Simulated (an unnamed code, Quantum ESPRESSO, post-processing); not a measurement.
# honeycomb InAs, 1 layer in an electric field, part 2 of 2

Wanted: polarisability and gap of honeycomb InAs, 1 layer against a perpendicular field.

Quantum ESPRESSO 7.5; plane-wave DFT, vdW-DF-cx, GBRV ultrasoft pseudopotentials made under PBE; geometry and cross-check by the unnamed code with PAW datasets.

So far. Step 13 (Bands along a path: field -0.2 V/Å): Along this path the valence top lies at Γ and the conduction bottom at Γ. The valence levels at Γ and K lie only 0.00 eV apart, so strain, functional or spin-orbit coupling can change their order. Step 14 (Density by pp.x): The density integrates to 18.000 electrons, as the 18 of the input ask.

**16. Charge moved by a field of 0.2 V/Å**

This step gave:

| Property | Result |
| --- | --- |
| largest charge moved across a plane | 0.001095 e/Å² |
| dipole step | -0.6774 eV |

Table of planar mean by z:

z (Å), planar mean (e/Å³) and a bar from the least value:
```
      2.0    0.00000 ###############
      2.5    0.00000 ###############
      3.0    0.00000 ###############
      3.5    0.00000 ###############
      4.0    0.00000 ###############
      4.5    0.00001 ###############
      5.0    0.00002 ###############
      5.5    0.00006 ################
      6.0    0.00013 #################
      6.5    0.00029 #####################
      7.0    0.00058 ###########################
      7.5    0.00071 ##############################
      8.0    0.00028 #####################
      8.5   -0.00002 ##############
      9.0    0.00013 ##################
      9.5   -0.00014 ############
     10.0   -0.00064 #
     10.5   -0.00068 
     11.0   -0.00041 ######
     11.5   -0.00018 ###########
     12.0   -0.00009 #############
     12.5   -0.00004 ##############
     13.0   -0.00002 ##############
     13.5   -0.00001 ###############
     14.0    0.00000 ###############
     14.5    0.00000 ###############
     15.0    0.00000 ###############
     15.5    0.00000 ###############
```

Table of running integral, electrons below z by z:

```
z (Å)  running integral, electrons below z (e/Å²)
  2.5                                      5.0e-8
  3.0                                      1.6e-7
  3.5                                      5.0e-7
  4.0                                      1.6e-6
  4.5                                      4.7e-6
  5.0                                      1.3e-5
  5.5                                      3.5e-5
  6.0                                      8.5e-5
  6.5                                      1.9e-4
  7.0                                      4.3e-4
  7.5                                      7.7e-4
  8.0                                     0.00102
  8.5                                     0.00104
  9.0                                     0.00107
  9.5                                     0.00107
 10.0                                      8.5e-4
 10.5                                      5.0e-4
 11.0                                      2.3e-4
 11.5                                      1.0e-4
 12.0                                      4.5e-5
 12.5                                      1.8e-5
 13.0                                      6.5e-6
 13.5                                      2.2e-6
 14.0                                      7.1e-7
 14.5                                      2.2e-7
 15.0                                      6.9e-8
```

**17. Polarisability from the dipole between 0 and 0.1 V/A**

This step gave:

* change of slope in the vacuum: 0.09998 eV/Å
* polarisability a cell: 4.441 Å³
* sheet polarisability 4πα/A: 3.390 Å

The change of the potential energy, second field less first by z:

```
z (Å)  change of the potential energy, second field less first (eV)
  0.0                                                        -0.362
  0.5                                                        -0.669
  1.0                                                        -0.619
  1.5                                                        -0.569
  2.0                                                        -0.519
  2.5                                                        -0.469
  3.0                                                        -0.419
  3.5                                                        -0.369
  4.0                                                        -0.319
  4.5                                                        -0.269
  5.0                                                        -0.220
  5.5                                                        -0.171
  6.0                                                        -0.123
  6.5                                                       -0.0781
  7.0                                                       -0.0403
  7.5                                                       -0.0151
  8.0                                                      -0.00506
  8.5                                                      -0.00189
  9.0                                                        8.6e-4
  9.5                                                       0.00187
 10.0                                                       0.00625
 10.5                                                        0.0238
 11.0                                                        0.0562
 11.5                                                        0.0981
 12.0                                                         0.144
 12.5                                                         0.193
 13.0                                                         0.242
 13.5                                                         0.292
 14.0                                                         0.342
 14.5                                                         0.392
 15.0                                                         0.442
 15.5                                                         0.492
 16.0                                                         0.542
 16.5                                                         0.592
 17.0                                                         0.642
 17.5                                                       -0.0552
```

**18. Dipole against field**

Table of dipole along the normal, dipole moment by applied field:

```
applied field (V/Å)  dipole along the normal, dipole moment (e·Å)
             -0.200                                        0.0202
              0.000                                        0.0820
              0.100                                         0.113
              0.200                                         0.144
```

**19. The same in the unnamed code: field 0.1 V/Å**

As a check, the same structure is run in the unnamed code.

Level of this step: plane-wave DFT, PBE, unnamed-code PAW (unnamed code).

input.yaml reads:

```yaml
crystal:
  lattice:
    - [4.36, 0.0, 0.0]
    - [-2.18, 3.7758707605, 0.0]
    - [0.0, 0.0, 17.66]
  atoms:
    - { symbol: As, position: [0.6666666667, 0.3333333333, 0.4813137033] }
    - { symbol: In, position: [0.3333333333, 0.6666666667, 0.5186862967] }
kpoints:
  mp_grid: { grid: [6, 6, 1] }
hamiltonian:
  xc: pbe
scf:
  occupations: { method: fermi_dirac, width: 0.054 }
  convergence: { dr2_threshold: 1.0e-09 }
efield:
  axis: 3
  dipole_correction: true
  ramp_position: 0.97
  ramp_width: 0.04
  amplitude: 0.1
output:
  write_potential: true
  write_density: true
  volumetric_format: npy
```

The run is started by

```
> dft run input.yaml --threads 4 --pin off --max-ram 8192MiB --backend cpu --events-out ev --progress --plain --runs-dir out
```

The job ended after 1.4 s (4 threads of Arm Neoverse V2, shared host; peak memory 0.47 GiB; 4.8 s of CPU time).

Numbers from this step:

| Item | Value |
| --- | --- |
| free energy | -10453.6638 eV |
| Fermi energy | -2.235 eV |
| gap by band count | 0.7893 eV |
| dipole along the normal | 0.1150 e·Å |

At 0.1 V/Å the unnamed code's dipole is 0.1150 e Å against 0.1128 from pw.x, under another functional.

**20. Cross-check with the unnamed code: field -0.1 V/Å**

input.yaml, as its differences from the input of step 19:

```diff
@@ -20,3 +20,3 @@
   ramp_width: 0.04
-  amplitude: 0.1
+  amplitude: -0.1
 output:
```

It took 1.4 s on 4 threads; peak memory 0.47 GiB; 4.7 s of CPU time.

Read from the output:

| Item | Value |
| --- | --- |
| free energy | -10453.6470 eV |
| Fermi energy | -2.263 eV |
| gap by band count | 0.8081 eV |
| dipole along the normal | 0.05336 e·Å |

**21. Dipole against field, the unnamed code**

Table of dipole along the normal, dipole moment by applied field:

```
applied field (V/Å)  dipole along the normal, dipole moment (e·Å)
            -0.1000                                        0.0534
             0.0000                                        0.0842
             0.1000                                         0.115
```

**22. SCF with pw.x, with smearing = gaussian, degauss = 0.005, mixing_beta = 0.1 and electron_maxstep = 60**

A sensitivity test on the input.

Level of this step: plane-wave DFT, vdW-DF-cx, GBRV ultrasoft pseudopotentials made under PBE (Quantum ESPRESSO 7.5). input_dft overrides the functional of the files.

f1.w0.in reads:

```
&control
  prefix = 'f1.w0'
  outdir = './out'
  pseudo_dir = './pseudo'
  calculation = 'scf'
  tprnfor = .true.
  tefield = .true.
  dipfield = .true.
/
&system
  ibrav = 0
  nat = 2
  ntyp = 2
  ecutwfc = 40
  ecutrho = 200
  input_dft = 'vdw-df-cx'
  occupations = 'smearing'
  smearing = 'gaussian'
  degauss = 0.005
  edir = 3
  emaxpos = 0.97
  eopreg = 0.04
  eamp = 0.00194469
/
&electrons
  conv_thr = 1e-09
  mixing_beta = 0.1
  electron_maxstep = 60
  mixing_mode = 'plain'
/
ATOMIC_SPECIES
  As  74.9216  as_pbe_v1.uspp.F.UPF
  In  114.8180  in_pbe_v1.4.uspp.F.UPF
CELL_PARAMETERS angstrom
  4.35999999999991 0.00000000000000 0.00000000000000
  -2.17999999999996 3.77587076050008 0.00000000000000
  0.00000000000000 0.00000000000000 17.66000000000000
ATOMIC_POSITIONS crystal
  As  0.666666666667 0.333333333333 0.481313703300
  In  0.333333333333 0.666666666667 0.518686296700
K_POINTS automatic
  6 6 1 0 0 0
```

The run is started by

```
> OMP_NUM_THREADS=1 mpirun -n 4 pw.x -nk 2 -in f1.w0.in > f1.w0.out
```

Beside the run it was changed from:

```
                     quantity   this run  unchanged run  difference
dipole along the normal (e·Å)     0.1129         0.1128      4.2e-5
             free energy (eV)  -2357.635      -2357.635      1.7e-5
               SCF iterations         17              8
```

The free energy moves by +0.0085 meV an atom.

This run starts from superposed atoms, the unchanged one from a saved density, so their iteration counts don't compare.

The physical values in this table stay within 0.05 %.

**23. Ground state, with smear = 40**

Another try, with an input changed as a hurried user might.

f1.bad.in reads:

```
&control
  prefix = 'f1.bad'
  outdir = './out'
  pseudo_dir = './pseudo'
  calculation = 'scf'
  tprnfor = .true.
  tefield = .true.
  dipfield = .true.
/
&system
  ibrav = 0
  nat = 2
  ntyp = 2
  ecutwfc = 40
  ecutrho = 200
  input_dft = 'vdw-df-cx'
  occupations = 'smearing'
  smearing = 'fd'
  degauss = 0.004
  edir = 3
  emaxpos = 0.97
  eopreg = 0.04
  eamp = 0.00194469
  smear = 40
/
&electrons
  conv_thr = 1e-09
  mixing_beta = 0.4
  electron_maxstep = 100
  mixing_mode = 'plain'
/
ATOMIC_SPECIES
  As  74.9216  as_pbe_v1.uspp.F.UPF
  In  114.8180  in_pbe_v1.4.uspp.F.UPF
CELL_PARAMETERS angstrom
  4.35999999999991 0.00000000000000 0.00000000000000
  -2.17999999999996 3.77587076050008 0.00000000000000
  0.00000000000000 0.00000000000000 17.66000000000000
ATOMIC_POSITIONS crystal
  As  0.666666666667 0.333333333333 0.481313703300
  In  0.333333333333 0.666666666667 0.518686296700
K_POINTS automatic
  6 6 1 0 0 0
```

The run is started by

```
> OMP_NUM_THREADS=1 mpirun -n 4 pw.x -nk 2 -in f1.bad.in > f1.bad.out
```

The input was rejected at the start.

The program's message: “Error in routine  read_namelists (1): bad line in namelist &system: "  smear = 40" (error could be in the previous line)”

A key was misspelt on purpose.

The message: “read_namelists (1): bad line in namelist &system: " smear = 40" (error could be in the previous line)”. The namelist reader stops at a key that the namelist doesn't hold; the line has to be put right or, where the proper key already stands in the input, deleted.

**24. The arithmetic**

α = Δp/E = (0.11282 − (0.08199)) e Å / 0.1 V/Å = 0.3083 e Å²/V; times e/(4πε₀) = 14.40 V Å this is 4.440 Å³. With A = 16.463 Å², 4πα/A = 3.389 Å.

**25. Results**

```
polarisability along the normal, a cell    : 4.44 Å³
sheet polarisability 4πα/A                 : 3.39 Å
dipole without a field                     : 0.082 e·Å
Kohn-Sham ionisation potential, upper face : 4.67 eV
gap along the path at 0 V/Å                : 0.73 eV
gap along the path at 0.2 V/Å              : 0.71 eV
gap along the path at -0.2 V/Å             : 0.75 eV
```

In words: The sheet answers a field with a polarisability of 4.44 Å³ a cell, or 4πα/A = 3.39 Å (vdW-DF-cx, GBRV ultrasoft (made under PBE)). In pw.x the dipole follows the field linearly over the range tried. A perfect conductor 3.39 Å thick would screen alike; the outer atoms lie 0.66 Å apart. At 0.1 V/Å the sheet takes 0.339 eV off the potential drop. At 0.2 V/Å the gap along the path goes from 0.73 to 0.71 eV. Quantum ESPRESSO and the unnamed code give 4.441 and 4.437 Å³ for the polarisability (pw.x from 0 and 0.1 V/Å, the unnamed code from ±0.1 V/Å, under PBE), which agree. The ions stay at their zero-field places, so this is the electrons' response alone. Semilocal gaps are too small, and in strong fields empty levels can belong to the vacuum. Spin-orbit coupling is left out; depending on the atoms that carry the levels of interest, it can split and shift them by tens to hundreds of meV.

[Logs are printed without paths, hosts, clocks, repeated set-up lines and the standing remarks that a program may print on its own settings, such as how far it seeks lower states.]

[Hosts, paths, dates, database ids (printed as entryN), source tags and the programs' standing remarks are cut or masked in the printed files.]

[Maps of the electrostatic potential energy from the unnamed code leave out the sawtooth potential of an applied field or a dipole correction, so their vacuum need not be flat; planar profiles and work functions include it.]
